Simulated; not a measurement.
# Phonon-limited resistivity of AlNi3 (Pm-3m), part 2 of 3

How good a conductor is AlNi3 (Pm-3m) when only phonons scatter, and how much computing does the answer need?

DFT PBE, scalar-relativistic, plane waves, PAW; PAW set soft_1.

So far, resistivity at 300 K (μΩ cm): step 4 (electron–phonon run: q 2×2×2, k 6×6×6, scattering 12×12×12) 11.8. Also log mean phonon energy ħω_log, spin up (meV): step 4 21.7. The relaxed cell has a = 3.567 Å (conventional setting).

## (5) Coupling and resistivity: q 3×3×3, k 9×9×9, scattering 12×12×12

The next rung changes the q mesh, which sets the reach of the force constants and couplings; the k mesh of the density and its response.

Contents of input.yaml:

```yaml
crystal:
  lattice:
    - [3.5669736049, 0.0, 0.0]
    - [0.0, 3.5669736049, 0.0]
    - [0.0, 0.0, 3.5669736049]
  atoms:
    - { symbol: Al, position: [0.0, 0.0, 0.0] }
    - { symbol: Ni, position: [0.0, 0.5, 0.5], spin: 0.31 }
    - { symbol: Ni, position: [0.5, 0.0, 0.5], spin: 0.31 }
    - { symbol: Ni, position: [0.5, 0.5, 0.0], spin: 0.31 }
kpoints:
  mp_grid: { grid: [9, 9, 9] }
hamiltonian:
  xc: pbe
  pseudopotentials: { kind: paw, paw: { folder: soft_1 } }
scf:
  occupations: { method: gaussian, width: 0.15 }
output:
  eigenvalues: true
  populations: true
magnetization:
  spin_polarized: true
phonons:
  method: dfpt
  qmesh: [3, 3, 3]
  temperatures: { t_max: 1000, t_step: 50 }
  qpath:
    path:
      - [[0.0, 0.0, 0.0], [0.0, 0.5, 0.0], [0.5, 0.5, 0.0], [0.0, 0.0, 0.0], [0.5, 0.5, 0.5], [0.0, 0.5, 0.0]]
      - [[0.5, 0.5, 0.5], [0.5, 0.5, 0.0]]
    npoints: 6
  electrical_resistivity:
    mesh: [12, 12, 12]
    temperatures: [20.0, 50.0, 80.0, 100.0, 150.0, 200.0, 273.0, 300.0, 400.0, 500.0, 600.0, 800.0]
```

Command:

```console
> dft run input.yaml --threads 16 --pin off --max-ram 92160MiB --backend cuda --events-out ev --progress --plain --runs-dir out --max-vram 78GiB
```

Numbers of over 12 decimals in the logs are rounded to 6 here.

The log of the run:

```text
[...]
Crystal: 4 atoms, lattice volume = 45.384 Å³
Basis set: ecut = 420 eV, 895 PW (Γ), exchange–correlation on 48×48×48 points (8 copies of the dense FFT grid, shifted against one another)
Bands: 35, of which v1, the nominal top of the filled ones, is band 29 counted from 1 (28 counted from 0)
Symmetry: 48 space group operations
[...]
k-points: 35 of 729
[...]
Starting moments: Σ|m| = 0.93 μB on 3 of 4 sites
[...]
SCF 1 converged in 13 iterations: F = -18058.426462 eV  dr2 = 7.53e-11
[...]
SCF iter   1: F=—  HF=-18058.426462 eV  |F-HF|=—  |Δ(HF+E_count)|=         —  Δρ=4.46e-7 (↑2.44e-7 ↓4.46e-7)  dr2=4.65e-11  dr2_m=3.93e-11  M=0.696 μB ∫|m|=0.877 μB  β_m=0.65  ethr=7.50e-9  ⟨swp⟩=4.0  Hψ=15940  notcnv=0
eigensolver tolerance schedule: the retry pair's looser diagonalisation over-reported the residual by 91889.40 of it (diagonalisation noise at 0.29 of the residual, at the tolerance the schedule requests for it); recorded, not acted on — ethr = c·dr2/N_el stays at c = 1.0e-1
[...]
SCF iter   2: F=—  HF=-18058.426462 eV  |F-HF|=—  |Δ(HF+E_count)|=   6.26e-7  Δρ=5.02e-7 (↑5.02e-7 ↓1.98e-7)  dr2=1.11e-10  dr2_m=1.03e-11  M=0.696 μB ∫|m|=0.877 μB  β_m=0.30  ethr=1.00e-12  ⟨swp⟩=2.7  Hψ=4865  notcnv=0
[...]
SCF iter   6: F=-18058.426462 eV  HF=-18058.426462 eV  |F-HF|=0.00e0  |Δ(HF+E_count)|=    0.00e0  Δρ=1.17e-8 (↑4.00e-9 ↓1.17e-8)  dr2=7.28e-14  dr2_m=1.38e-14  M=0.696 μB ∫|m|=0.877 μB  ethr=1.00e-12  ⟨swp⟩=3.0  Hψ=8932  notcnv=0
SCF 2 converged in 6 iterations: F = -18058.426462 eV  dr2 = 7.28e-14
[...]
SCF 3 converged in 4 iterations: F = -18058.426462 eV  dr2 = 4.11e-13
[...]
SCF 4 converged in 6 iterations: F = -18058.426462 eV  dr2 = 8.44e-14
[...]
SCF converged after 6 iterations
[...]
vibrations of 27 cells: unjudged by the run; compare a larger repeat
[...]
--- Löwdin populations: 4 sites ---
  site symbol       q [e]    m [muB]
     0     Al      3.5525    -0.0418
     1     Ni     17.6201     0.2551
     2     Ni     17.6201     0.2551
     3     Ni     17.6201     0.2551
  spilling = 0.010303 (of n_electrons = 57.000000)
```

Run time: 44 s. Hardware: 1 × NVIDIA GB200 with 16 threads of Arm Neoverse V2, shared host; peak memory 3.2 GiB; 6.4 min of CPU time.

Numbers from this step:

- magnetization: 0.6962 μB
- absolute magnetization: 0.8768 μB
- site moments: -0.01606, 0.2585, 0.2585, 0.2585 μB
- zero point energy: 0.1601 eV/cell
- highest frequency, solved or plainly interpolated: 337.4 cm⁻¹
- resistivity at 300 K: 11.95 μΩ cm
- resistivity times mean free path: 10.59, 10.59, 10.59 × 10⁻¹⁶ Ω m² (xx, yy, zz)
- coupling constant λ, spin up: 0.1054
- coupling constant λ, spin down: 0.2579
- log mean phonon energy ħω_log, spin up: 21.17 meV
- log mean phonon energy ħω_log, spin down: 21.68 meV
- density of states at the Fermi level, spin up: 0.5484 states/eV a spin and cell
- density of states at the Fermi level, spin down: 2.557 states/eV a spin and cell
- transport coupling constant λ_tr, spin up: 0.1317, 0.1317, 0.1317 (xx, yy, zz)
- transport coupling constant λ_tr, spin down: 0.303, 0.303, 0.303 (xx, yy, zz)
- Drude plasma energy, spin up: 2.787, 2.787, 2.787 eV (xx, yy, zz)

Phonon-limited, linearised Boltzmann equation on a 12x12x12 mesh. The resistivity, along x by temperature:

| temperature (K) | resistivity, along x (μΩ cm) |
| --- | --- |
| 20 | 0.00457 |
| 50 | 0.287 |
| 80 | 1.30 |
| 100 | 2.24 |
| 150 | 4.77 |
| 200 | 7.23 |
| 273 | 10.7 |
| 300 | 11.9 |
| 400 | 16.6 |
| 500 | 21.2 |
| 600 | 25.9 |
| 800 | 35.5 |

By its own test the run is not converged in the mesh. λ = 0.231 and 11.9 μΩ cm at 300 K, against 0.231 and 11.8 in the run with q 2×2×2, k 6×6×6, scattering 12×12×12 (+0.2 % and +1.6 %). The run's own test puts 35 % between its two finest meshes on the component of the resistivity at 300 K that moves most, more than that change; on the next coarser mesh the mean ρ changes by +1.7 % between the two runs, against +1.6 % on the finest. By the run's own test λ of one spin channel moves by 17 % between its two finest scattering meshes.

## (6) Resistivity: q 4×4×4, k 12×12×12, scattering 16×16×16

The next rung changes the q mesh, which sets the reach of the force constants and couplings; the k mesh of the density and its response; the scattering mesh, which samples the Fermi surface.

Edit input.yaml of step 5 so:

```diff
@@ -11,3 +11,3 @@
 kpoints:
-  mp_grid: { grid: [9, 9, 9] }
+  mp_grid: { grid: [12, 12, 12] }
 hamiltonian:
@@ -24,3 +24,3 @@
   method: dfpt
-  qmesh: [3, 3, 3]
+  qmesh: [4, 4, 4]
   temperatures: { t_max: 1000, t_step: 50 }
@@ -32,3 +32,3 @@
   electrical_resistivity:
-    mesh: [12, 12, 12]
+    mesh: [16, 16, 16]
     temperatures: [20.0, 50.0, 80.0, 100.0, 150.0, 200.0, 273.0, 300.0, 400.0, 500.0, 600.0, 800.0]
```

The log of the run:

```text
[...]
Crystal: 4 atoms, lattice volume = 45.384 Å³
Basis set: ecut = 420 eV, 895 PW (Γ), exchange–correlation on 48×48×48 points (8 copies of the dense FFT grid, shifted against one another)
Bands: 35, of which v1, the nominal top of the filled ones, is band 29 counted from 1 (28 counted from 0)
Symmetry: 48 space group operations
[...]
k-points: 84 of 1728
[...]
Starting moments: Σ|m| = 0.93 μB on 3 of 4 sites
[...]
SCF 1 converged in 13 iterations: F = -18058.425993 eV  dr2 = 2.74e-9
[...]
SCF iter   2: F=—  HF=-18058.425993 eV  |F-HF|=—  |Δ(HF+E_count)|=   6.27e-7  Δρ=8.72e-7 (↑8.72e-7 ↓6.31e-7)  dr2=5.26e-10  dr2_m=6.61e-12  M=0.693 μB ∫|m|=0.877 μB  β_m=0.30  ethr=1.00e-12  ⟨swp⟩=2.9  Hψ=12752  notcnv=0
[...]
SCF iter   7: F=-18058.425993 eV  HF=-18058.425993 eV  |F-HF|=0.00e0  |Δ(HF+E_count)|=  3.64e-12  Δρ=9.78e-8 (↑6.72e-8 ↓9.78e-8)  dr2=8.11e-12  dr2_m=1.07e-13  M=0.693 μB ∫|m|=0.877 μB  ethr=1.00e-12  ⟨swp⟩=3.2  Hψ=22123  notcnv=0
SCF 2 converged in 7 iterations: F = -18058.425993 eV  dr2 = 8.11e-12
[...]
SCF iter   1: F=—  HF=-18058.425059 eV  |F-HF|=—  |Δ(HF+E_count)|=         —  Δρ=2.19e-7 (↑1.14e-7 ↓2.19e-7)  dr2=3.10e-11  dr2_m=1.48e-12  M=0.693 μB ∫|m|=0.877 μB  β_m=0.30  ethr=4.37e-8  ⟨swp⟩=3.1  Hψ=37279  notcnv=0
[...]
SCF 3 converged in 3 iterations: F = -18058.425993 eV  dr2 = 2.23e-13
[...]
SCF 4 converged in 7 iterations: F = -18058.425993 eV  dr2 = 7.86e-12
[...]
SCF converged after 7 iterations
[...]
vibrations of 64 cells: unjudged by the run; compare a larger repeat
[...]
--- Löwdin populations: 4 sites ---
  site symbol       q [e]    m [muB]
     0     Al      3.5531    -0.0428
     1     Ni     17.6198     0.2547
     2     Ni     17.6198     0.2547
     3     Ni     17.6198     0.2547
  spilling = 0.010310 (of n_electrons = 57.000000)
```

It took 84 s on 1 × NVIDIA GB200 with 16 threads; peak memory 6.4 GiB; 12 min of CPU time.

This step gave:

| Quantity | Value |
| --- | --- |
| magnetization | 0.6935 μB |
| absolute magnetization | 0.8770 μB |
| site moments | -0.01636, 0.2580, 0.2580, 0.2580 μB |
| zero point energy | 0.1602 eV/cell |
| highest frequency, solved or plainly interpolated | 338.7 cm⁻¹ |
| resistivity at 300 K | 11.61 μΩ cm |
| resistivity times mean free path | 10.31, 10.31, 10.31 × 10⁻¹⁶ Ω m² (xx, yy, zz) |
| coupling constant λ, spin up | 0.1028 |
| coupling constant λ, spin down | 0.2623 |
| log mean phonon energy ħω_log, spin up | 21.28 meV |
| log mean phonon energy ħω_log, spin down | 21.62 meV |
| density of states at the Fermi level, spin up | 0.5249 states/eV a spin and cell |
| density of states at the Fermi level, spin down | 2.592 states/eV a spin and cell |
| transport coupling constant λ_tr, spin up | 0.1259, 0.1259, 0.1259 (xx, yy, zz) |
| transport coupling constant λ_tr, spin down | 0.3025, 0.3025, 0.3025 (xx, yy, zz) |
| Drude plasma energy, spin up | 2.762, 2.762, 2.762 eV (xx, yy, zz) |

Phonon-limited, linearised Boltzmann equation on a 16x16x16 mesh. Table of resistivity, along x by temperature:

| temperature (K) | resistivity, along x (μΩ cm) |
| --- | --- |
| 20 | 0.00435 |
| 50 | 0.272 |
| 80 | 1.25 |
| 100 | 2.15 |
| 150 | 4.61 |
| 200 | 7.01 |
| 273 | 10.4 |
| 300 | 11.6 |
| 400 | 16.1 |
| 500 | 20.7 |
| 600 | 25.3 |
| 800 | 34.6 |

By its own test the run is not converged in the mesh. λ = 0.235 and 11.6 μΩ cm at 300 K, against 0.231 and 11.9 in the run with q 3×3×3, k 9×9×9, scattering 12×12×12 (+1.9 % and -2.8 %). The run's own test puts 13 % between its two finest meshes on the component of the resistivity at 300 K that moves most, more than that change.

(Part 2 of 3 ends here.)

[Logs are printed without paths, hosts, clocks, repeated set-up lines and the standing remarks that a program may print on its own settings, such as how far it seeks lower states.]

[Hosts, paths, dates, database ids (printed as entryN), source tags and the programs' standing remarks are cut or masked in the printed files.]
